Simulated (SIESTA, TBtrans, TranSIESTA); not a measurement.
# Transport through Au(111) with the stacking steps - + + -, part 4 of 4

Aim: how much does the transmission of Au(111) with the stacking steps - + + - hang on the level of theory, and what does each level cost? The current runs along the third cell vector; the first and last atoms are layers of the leads.

SIESTA 5.4.2, TranSIESTA 5.4.2 and TBtrans 5.4.2; PBE, numerical atomic orbitals (DZP), PseudoDojo norm-conserving files converted to PSML; other levels are named step by step (the session's first sound run).

So far, transmission at the Fermi level: step 4 (transmission at zero bias, case PBE, DZP) 0.765; step 6 (case basis DZ) 0.780; step 8 (LDA PseudoDojo norm-conserving, case functional LDA) 0.762; step 10 (case energy shift 0.02 Ry) 0.758; step 12 (case periodic cell) 0.764. Also open channels of the lead: step 4 0.805; step 6 0.781; step 8 0.805; step 10 0.805.

## 14. The electrode run with other settings

This step: PBE, numerical atomic orbitals (DZP), PseudoDojo norm-conserving files converted to PSML; periodic bulk run (SIESTA 5.4.2).

System of this step: principal layer of the lead. The cell holds 3 atoms: 3 Au. Cell: a = 2.949 Å, b = 2.949 Å, c = 6.645 Å, α = 90.0°, β = 90.0°, γ = 60.0°. The structure's axis is c.

ELEC.fdf reads:

```
SystemLabel ELEC
NumberOfAtoms 3
NumberOfSpecies 1
%block ChemicalSpeciesLabel
  1 79 Au
%endblock ChemicalSpeciesLabel
LatticeConstant 1.0 Ang
%block LatticeVectors
  2.948635 0.000000 0.000000
  1.474318 2.553593 0.000000
  0.000000 0.000000 6.644800
%endblock LatticeVectors
AtomicCoordinatesFormat Ang
%block AtomicCoordinatesAndAtomicSpecies
  0.000000 0.000000 1.203775 1
  1.474318 0.851198 3.611326 1
  2.948635 1.702395 6.018877 1
%endblock AtomicCoordinatesAndAtomicSpecies
XC.Functional GGA
XC.Authors PBE
PAO.BasisSize DZP
PAO.EnergyShift 0.01 Ry
PAO.SplitNorm 0.15
Mesh.Cutoff 300 Ry
ElectronicTemperature 300 K
Spin non-polarized
MaxSCFIterations 100
SCF.MustConverge true
SCF.DM.Tolerance 0.0001
SCF.H.Tolerance 0.001 eV
SCF.Mixer.Method Pulay
SCF.Mixer.Weight 0.05
SCF.Mixer.History 10
WriteMullikenPop 1
%block kgrid.MonkhorstPack
  10 0 0 0.0
  0 10 0 0.0
  0 0 14 0.0
%endblock kgrid.MonkhorstPack
Diag.ParallelOverK true
TS.HS.Save true
TS.DE.Save true
```

The run is started by

```bash
> OMP_NUM_THREADS=1 mpirun -n 4 siesta ELEC.fdf > dzp.v0.lead.out
```

The log of the run:

```text
[set-up: chosen lines alone; mixer, timer, moment and ruler lines and repeats of a warning are left out throughout]
                           *  WELCOME TO SIESTA  *
reinit: Reading from file ELEC.fdf
reinit: System Label: ELEC
Semicore shell(s) with  8 electrons included in the valence for Au
%block PAO.Basis                 # Define Basis set
# WARNING: This information might be incomplete!
Au                    5                    # Species label, number of l-shells
 n=5   0   1                         # n, l, Nzeta
   2.437
   1.000
 n=6   0   2                         # n, l, Nzeta
   6.130      4.444
   1.000      1.000
 n=5   1   1                         # n, l, Nzeta
   2.867
   1.000
 n=6   1   1                         # n, l, Nzeta
   6.130
   1.000
 n=5   2   2                         # n, l, Nzeta
   4.668      3.122
   1.000      1.000
%endblock PAO.Basis
siesta: System type = bulk
initatomlists: Number of atoms, orbitals, and projectors:      3    57    75
redata: Spin configuration                          = none
redata: Mesh Cutoff                                 =   300.0000 Ry
redata: Max. number of SCF Iter                     =      100
Total number of electrons:    57.000000
siesta: k-grid: Number of k-points = 760
Attempting to read DM from file... Failed...
InitMesh: MESH = 30 x 30 x 72 = 64800
InitMesh: Mesh cutoff (required, used) =   300.000   324.491 Ry
[...]
iscf     Eharris(eV)        E_KS(eV)     FreeEng(eV)     dDmax    Ef(eV) dHmax(eV)
   scf:    1   -12063.181311   -12083.540000   -12083.542626  1.966649  1.105524 13.275826
   scf:    2   -12088.121806   -12085.903456   -12085.905757  0.171513  0.844698 11.120057
   scf:    3   -12095.579404   -12091.657341   -12091.659622  0.561828 -0.123231  6.789146
   scf:    4   -12093.753339   -12093.115413   -12093.117370  0.293316 -0.884410  0.975548
   scf:    5   -12092.986088   -12093.121376   -12093.123273  0.123909 -0.952361  1.341233
   scf:    6   -12093.175893   -12093.151860   -12093.153784  0.012656 -0.963332  0.726089
   scf:    7   -12093.016775   -12093.131055   -12093.132940  0.096345 -0.980282  1.095307
   scf:    8   -12093.144929   -12093.166278   -12093.168256  0.064060 -1.020686  0.490828
   scf:    9   -12093.166158   -12093.170204   -12093.172166  0.020010 -0.999288  0.193237
   scf:   10   -12093.171527   -12093.170979   -12093.172944  0.004343 -1.002450  0.092136
   scf:   11   -12093.171259   -12093.171202   -12093.173169  0.003773 -1.004327  0.005948
   scf:   12   -12093.171202   -12093.171202   -12093.173169  0.000102 -1.004440  0.005312
mix: Pulay -- inversion failed, > SVD [rank/size] 5 / 9
   scf:   13   -12093.171202   -12093.171203   -12093.173170  0.000170 -1.004565  0.000095
   scf:   14   -12093.171203   -12093.171203   -12093.173170  0.000001 -1.004565  0.000079
SCF Convergence by DM+H criterion
max |DM_out - DM_in|         :     0.0000011562
max |H_out - H_in|      (eV) :     0.0000790858
SCF cycle converged after 14 iterations
[...]
siesta: E_KS(eV) =           -12093.1712
[...]
Max    6.708358    constrained
[...]
siesta: Final energy (eV):
siesta:  Band Struct. =   -1875.031589
siesta:       Kinetic =    3477.415406
siesta:       Hartree =    2218.705045
siesta:         Edftu =       0.000000
siesta:       Eso     =       0.000000
siesta:    Ext. field =       0.000000
siesta:         Exch. =   -2004.761489
siesta:         Corr. =    -124.526398
siesta:     Bulk bias =       0.000000
siesta:   Exch.-corr. =   -2129.287887
siesta:  Ion-electron =   -8259.386702
siesta:       Ion-ion =   -7400.617064
siesta:       Ekinion =       0.000000
siesta: D3 dispersion =       0.000000
siesta:         Total =  -12093.171203
siesta:         Fermi =      -1.004565
siesta: Atomic forces (eV/Ang):
siesta:      1   -0.000018   -0.000009    6.708358
siesta:      2   -0.000001   -0.000000    0.006291
siesta:      3    0.000018    0.000010   -6.707804
siesta: ----------------------------------------
siesta:    Tot   -0.000000    0.000000    0.006845
[...]
WARNING: BASIS_ENTHALPY and BASIS_HARRIS_ENTHALPY files are deprecated. They will be removed in future releases.
[...]
Mulliken Atomic Populations:
Atom #   charge [q] valence [e]  Species
     1    -0.001105   19.001105  Au
     2     0.002055   18.997945  Au
     3    -0.000950   19.000950  Au
--------------------
 Total     0.000000
[...]
Job completed
Job completed
```

It took 8.9 s on 4 MPI ranks of Arm Neoverse V2, shared host; peak memory 0.65 GiB.

The run finished. A setting was moved off its sound value on purpose, so it serves as a test and not as the result.

The fault put into the input: an electrode period that doesn't match its atoms (period = 6.6448).

The electrode cell no longer repeats the junction's end layers, so its self-energy belongs to another crystal; the period must be that of the atoms.

## 15. The junction at zero bias, case period 6.6448 Å

This step: PBE, numerical atomic orbitals (DZP), PseudoDojo norm-conserving files converted to PSML; open system by non-equilibrium Green functions (TranSIESTA 5.4.2).

System of this step: Au(111) with the stacking steps - + + -. The cell holds 16 atoms: 16 Au. Cell: a = 2.949 Å, b = 2.949 Å, c = 38.521 Å, α = 90.0°, β = 90.0°, γ = 60.0°. Regions: left electrode layer, 3 atoms (3 Au); scattering region, 10 atoms (10 Au); right electrode layer, 3 atoms (3 Au). The structure's axis is c.

Changed here: period 6.6448 Å.

DEV.fdf reads:

```
SystemLabel DEV
NumberOfAtoms 16
NumberOfSpecies 1
%block ChemicalSpeciesLabel
  1 79 Au
%endblock ChemicalSpeciesLabel
LatticeConstant 1.0 Ang
%block LatticeVectors
  2.948635 0.000000 0.000000
  1.474318 2.553593 0.000000
  0.000000 0.000000 38.520810
%endblock LatticeVectors
AtomicCoordinatesFormat Ang
%block AtomicCoordinatesAndAtomicSpecies
  0.000000 0.000000 1.203775 1
  1.474318 0.851198 3.611326 1
  2.948635 1.702395 6.018877 1
  0.000000 0.000000 8.426427 1
  1.474318 0.851198 10.833978 1
  2.948635 1.702395 13.241528 1
  1.474318 0.851198 15.649079 1
  2.948635 1.702395 18.056630 1
  0.000000 0.000000 20.464180 1
  2.948635 1.702395 22.871731 1
  0.000000 0.000000 25.279282 1
  1.474318 0.851198 27.686832 1
  2.948635 1.702395 30.094383 1
  0.000000 0.000000 32.501933 1
  1.474318 0.851198 34.909484 1
  2.948635 1.702395 37.317035 1
%endblock AtomicCoordinatesAndAtomicSpecies
XC.Functional GGA
XC.Authors PBE
PAO.BasisSize DZP
PAO.EnergyShift 0.01 Ry
PAO.SplitNorm 0.15
Mesh.Cutoff 300 Ry
ElectronicTemperature 300 K
Spin non-polarized
MaxSCFIterations 100
SCF.MustConverge true
SCF.DM.Tolerance 0.002
SCF.H.Tolerance 0.03 eV
TS.SCF.DM.Tolerance 0.0001
TS.SCF.H.Tolerance 2.205e-04 Ry
SCF.Mixer.Method Pulay
SCF.Mixer.Weight 0.05
SCF.Mixer.History 10
WriteMullikenPop 1
%block kgrid.MonkhorstPack
  10 0 0 0.0
  0 10 0 0.0
  0 0 2 0.0
%endblock kgrid.MonkhorstPack
%block TS.Elecs
  Left
  Right
%endblock TS.Elecs
%block TS.Elec.Left
  HS ELEC.TSHS
  DM-init bulk
  chemical-potential Left
  semi-inf-direction -A3
  electrode-position 1
  bulk true
  Eta 0.0001 eV
  Out-of-core true
  tbt.Out-of-core false
%endblock TS.Elec.Left
%block TS.Elec.Right
  HS ELEC.TSHS
  DM-init bulk
  chemical-potential Right
  semi-inf-direction +A3
  electrode-position end -1
  bulk true
  Eta 0.0001 eV
  Out-of-core true
  tbt.Out-of-core false
%endblock TS.Elec.Right
%block TS.ChemPots
  Left
  Right
%endblock TS.ChemPots
%block TS.ChemPot.Left
  mu V/2
  contour.eq
    begin
      C-Left
      T-Left
    end
%endblock TS.ChemPot.Left
%block TS.Contour.C-Left
  part circle
  from -130.0 eV + V/2 to -10 kT + V/2
  points 40
  method g-legendre
%endblock TS.Contour.C-Left
%block TS.Contour.T-Left
  part tail
  from prev to inf
  points 10
  method g-fermi
%endblock TS.Contour.T-Left
%block TS.ChemPot.Right
  mu -V/2
  contour.eq
    begin
      C-Right
      T-Right
    end
%endblock TS.ChemPot.Right
%block TS.Contour.C-Right
  part circle
  from -130.0 eV - V/2 to -10 kT - V/2
  points 40
  method g-legendre
%endblock TS.Contour.C-Right
%block TS.Contour.T-Right
  part tail
  from prev to inf
  points 10
  method g-fermi
%endblock TS.Contour.T-Right
TS.Elecs.Neglect.Principal true
TS.Contours.Eq.Pole 2.5 eV
%block TS.Contours.nEq
  neq
%endblock TS.Contours.nEq
%block TS.Contour.nEq.neq
  part line
  from -|V|/2 - 5 kT to |V|/2 + 5 kT
  delta 0.02 eV
  method mid-rule
%endblock TS.Contour.nEq.neq
Diag.ParallelOverK true
SaveElectrostaticPotential true
DM.UseSaveDM true
SolutionMethod transiesta
TS.Voltage 0 eV
TS.SCF.dQ.Converge false
TS.Contours.nEq.Eta 0.005 eV
```

The run is started by

```bash
> OMP_NUM_THREADS=1 mpirun -n 4 siesta DEV.fdf > dzp.v0.scf0.out
```

The log of the run:

```text
[set-up: chosen lines alone; mixer, timer, moment and ruler lines and repeats of a warning are left out throughout]
                           *  WELCOME TO SIESTA  *
reinit: Reading from file DEV.fdf
reinit: System Label: DEV
Semicore shell(s) with  8 electrons included in the valence for Au
# WARNING: This information might be incomplete!
siesta: System type = bulk
initatomlists: Number of atoms, orbitals, and projectors:     16   304   400
redata: Spin configuration                          = none
redata: Mesh Cutoff                                 =   300.0000 Ry
redata: Max. number of SCF Iter                     =      100
Total number of electrons:   304.000000
siesta: k-grid: Number of k-points = 116
Electrode: Left has very few k-points in the semi-infinite direction, at least 20 is recommended.
ts: Voltage                                         =    0.0000 Volts
ts: Electronic temperature                          =  300.000000 K
ts: Solution method                                 =    BTD
ts:           >> Electrodes <<
ts: >> Left
ts:   Semi-infinite direction for electrode         = negative wrt. E3
ts:   Chemical shift                                =    0.000000 eV
ts:   Electronic temperature                        =  300.000000 K
ts:   Bulk H, S in electrode region                 =    T
ts: >> Right
ts:   Semi-infinite direction for electrode         = positive wrt. E3
ts:   Chemical shift                                =    0.000000 eV
ts:   Electronic temperature                        =  300.000000 K
ts:   Bulk H, S in electrode region                 =    T
ts:            >> Residual contour <<
ts:    Number of poles                              =   16
ts:          >> Equilibrium contour <<
 Left principal cell is perfect!
 Right principal cell is perfect!
Attempting to read DM, EDM from TSDE file... Failed...
Attempting to read DM from file... Failed...
transiesta: Initialization run using siesta
InitMesh: MESH = 30 x 30 x 432 = 388800
InitMesh: Mesh cutoff (required, used) =   300.000   347.599 Ry
[...]
iscf     Eharris(eV)        E_KS(eV)     FreeEng(eV)     dDmax    Ef(eV) dHmax(eV)
   scf:    1   -64368.810984   -64449.071879   -64449.100540  1.844693  0.628753 14.887017
   scf:    2   -64309.271570   -64410.570707   -64410.588557  0.206494  0.555827149.749310
   scf:    3   -64441.843624   -64426.970598   -64426.990176  0.023778  0.467791126.055560
   scf:    4   -64403.900501   -64464.276190   -64464.298111  0.309169 -0.615765 70.443322
   scf:    5   -64401.673861   -64447.173351   -64447.184604  0.627566 -3.117820145.500916
[... further lines left out ...]
ts-scf:   98   -71762.423546   -71772.920427   -71772.920427  0.427466 -2.857300 36.793450
ts-q:   195.986    56.280    -3.512    56.280    -4.520 -0.307E+01
ts-scf:   99   -71773.626668   -71773.366113   -71773.366113  0.086793 -2.857300 33.103658
ts-q:   195.446    56.280    -3.416    56.280    -3.443 -0.243E+01
ts-scf:  100   -71816.033541   -71798.686854   -71798.686854  0.480627 -2.857300  5.371781
SCF_NOT_CONV: SCF did not converge in maximum number of steps (required).
[...]
Stopping Program from Node:    0
```

Wall time 6.3 min (4 MPI ranks); peak memory 0.86 GiB.

The run stopped without converging, so none of its numbers is a property of the system.

This run ended without a result.

## 16. What came out

```
conductance, PBE, DZP             : 0.767 G₀
conductance, basis DZ             : 0.780 G₀
conductance, functional LDA       : 0.766 G₀
conductance, energy shift 0.02 Ry : 0.762 G₀
conductance, periodic cell        : 0.767 G₀
```

The conductance is 0.767 G0 by PBE, DZP and spans 0.762 (energy shift 0.02 Ry) to 0.780 G0 (basis DZ) over the 5 levels of the ladder counted here; side tests aren't counted. So the choice moves it by 2.3 %; the share of each level's own lead channels that is reflected runs from 0.34 to 5.4 %. In the case PBE, DZP the junction passes 95 % of what the lead's channels allow, close to ballistic. Among rungs that give a conductance the cost spans 6.2 to 11 core-minutes on shared hosts, where costs within about 30 % count as alike and the number of cycles enters too; among the ladder's rungs the cheapest within 10 % of the conductance by PBE, DZP is basis DZ or periodic cell, a match at the Fermi level that need not hold over the whole curve. The geometry stands as built, unrelaxed. The transverse mesh and the energy step were not refined, so the conductance is not shown to be converged. TranSIESTA warns that the electrodes have fewer than the 20 k-points along the current that it recommends. Spin-orbit coupling is left out. Of the session's 18 records, 4 are not shown: repeated electrode runs and relaxations, cycles of the same form as earlier ones, some side tests of settings, or summaries that rest on unsound runs.

[Logs are printed without paths, hosts, clocks, repeated set-up lines and the standing remarks that a program may print on its own settings, such as how far it seeks lower states.]

[Hosts, paths, dates, database ids (printed as entryN), source tags and the programs' standing remarks are cut or masked in the printed files.]

[The hand estimate by Mott's formula is printed only where it lies within 25 % of the full integral.]
